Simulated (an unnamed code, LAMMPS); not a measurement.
## Finding the fault: water on GaN(10-10) at 330 K (102 atoms)

Program: the unnamed code. The cell: 24 N, 24 Ga, 18 O and 36 H.

input.yaml

```yaml
crystal:
  lattice:
    - [9.567, 0.0, 0.0]
    - [0.0, 10.37, 0.0]
    - [0.0, 0.0, 20.42619]
  atoms:
    - { symbol: "N", position: [0.18333, 0.06196, 0.18027] }
    - { symbol: Ga, position: [0.18333, 0.25, 0.18027] }
    - { symbol: Ga, position: [0.18333, 0.0, 0.0] }
    - { symbol: "N", position: [0.18333, 0.31196, 0.0] }
    - { symbol: "N", position: [0.01667, 0.06196, 0.04507] }
    - { symbol: Ga, position: [0.01667, 0.25, 0.04507] }
    - { symbol: Ga, position: [0.01666, 0.0, 0.13521] }
    - { symbol: "N", position: [0.01666, 0.31196, 0.13521] }
    - { symbol: "N", position: [0.18333, 0.56196, 0.18027] }
    - { symbol: Ga, position: [0.18333, 0.75, 0.18027] }
    - { symbol: Ga, position: [0.18333, 0.5, 0.0] }
    - { symbol: "N", position: [0.18333, 0.81196, 0.0] }
    - { symbol: "N", position: [0.01667, 0.56196, 0.04507] }
    - { symbol: Ga, position: [0.01667, 0.75, 0.04507] }
    - { symbol: Ga, position: [0.01666, 0.5, 0.13521] }
    - { symbol: "N", position: [0.01666, 0.81196, 0.13521] }
    - { symbol: "N", position: [0.51666, 0.06196, 0.18027] }
    - { symbol: Ga, position: [0.51666, 0.25, 0.18027] }
    [... 78 atom lines left out ...]
    - { symbol: O, position: [0.60468, 0.73507, 0.32695] }
    - { symbol: H, position: [0.52924, 0.67224, 0.3384] }
    - { symbol: H, position: [0.56242, 0.82175, 0.31868] }
    - { symbol: O, position: [0.29634, 0.62904, 0.32989] }
    - { symbol: H, position: [0.26611, 0.60986, 0.37573] }
    - { symbol: H, position: [0.21309, 0.65388, 0.3031] }
kpoints:
  mp_grid: { grid: [1, 1, 1] }
hamiltonian:
  xc: pbe
  dispersion: d3bj
scf:
  occupations: { method: fermi_dirac, width: 0.05 }
  max_iter: 2
output:
  forces: true
```

Command:

```
> dft run input.yaml --threads 8 --pin off --max-ram 15872MiB --backend cpu --events-out ev --progress --plain --runs-dir out
```

Numbers of over 12 decimals in the logs are rounded to 6 here.

What it wrote:

```text
Engine: dft, aarch64-unknown-linux-gnu
Pseudopotentials: kind: paw
Pseudopotential: N, paw, valence charge 5, recommended cutoff 420 eV (normal), N.paw
Pseudopotential: Ga, paw, valence charge 13, recommended cutoff 420 eV (normal), Ga.paw
Pseudopotential: O, paw, valence charge 6, recommended cutoff 420 eV (normal), O.paw
Pseudopotential: H, paw, valence charge 1, recommended cutoff 420 eV (normal), H.paw
[... 5 lines on functional and potentials left out ...]
Crystal: 102 atoms, lattice volume = 2026.478 Å³
Basis set: ecut = 420 eV, 39625 PW (Γ), exchange–correlation on 128×144×288 points (8 copies of the dense FFT grid, shifted against one another)
Bands: 390, of which v1, the nominal top of the filled ones, is band 288 counted from 1 (287 counted from 0)
Symmetry: 1 space group operations
Space group: P1 (ITA 1), of the structure as read, at distance tolerance 1.3e-4 Å
k-points: 1
[... 9 lines on functional and potentials left out ...]
Initial density: superposition of atomic densities (neutral atoms: chi_scale 0, normalization atom), corrected by the library's trained network
Initial wavefunctions: pseudopotential atomic-orbital guess
Functional: x = pbe(κ = 0.804, μ = 0.219515), c = pbe(β = 0.066725)
SCF iter   1: F=—  HF=-110807.185367 eV  |F-HF|=—  |Δ(HF+E_count)|=         —  Δρ=2.86e-3  dr2=3.11e-1  ethr=1.77e-3  ⟨swp⟩=1.0  Hψ=1970  notcnv=0
preconditioner: auto → Resta (q_TF=auto, 2.212 Å⁻¹)  ε∞=2.5  [insulator: Δε(μ)=0.469 eV  Ē_g=16.078 eV  σ=0.050 eV  W_gap=0.98  n_scr=370 (ndim 8)  ℏωp=19.8 eV  f_vac=0.492  D(μ)=0.72/eV (n_scr^D=0)  ε∞_Penn≈2.5  vacuum switching on, ρ_ref=1.9e-2 e/Å³]
SCF iter   2: F=—  HF=-110807.111651 eV  |F-HF|=—  |Δ(HF+E_count)|=   7.37e-2  Δρ=1.53e-3  dr2=5.68e-2  ethr=5.40e-5  ⟨swp⟩=1.0  Hψ=1291  notcnv=0
Error: did not converge after 2 iterations: dr2 = 5.68e-2 (threshold 1.00e-7), under the density mixer `msr1`, which `scf.mixing.algorithm: auto` chose by the deck's other keys (type `scf.mixing.algorithm: msr1` to keep it); raise `scf.max_iter`, [...]
```

Elapsed: 5.5 s, on 8 threads of Arm Neoverse V1, shared host; peak memory 2.3 GiB.

**Question.** What is wrong with this input, and how is it mended?

Too few SCF iterations: scf.max_iter = 2.

The fix is to allow more cycles.

The run ended unconverged.

[Logs are printed without paths, hosts, clocks, repeated set-up lines and the standing remarks that a program may print on its own settings, such as how far it seeks lower states.]

[Hosts, paths, dates, database ids (printed as entryN), source tags and the programs' standing remarks are cut or masked in the printed files.]
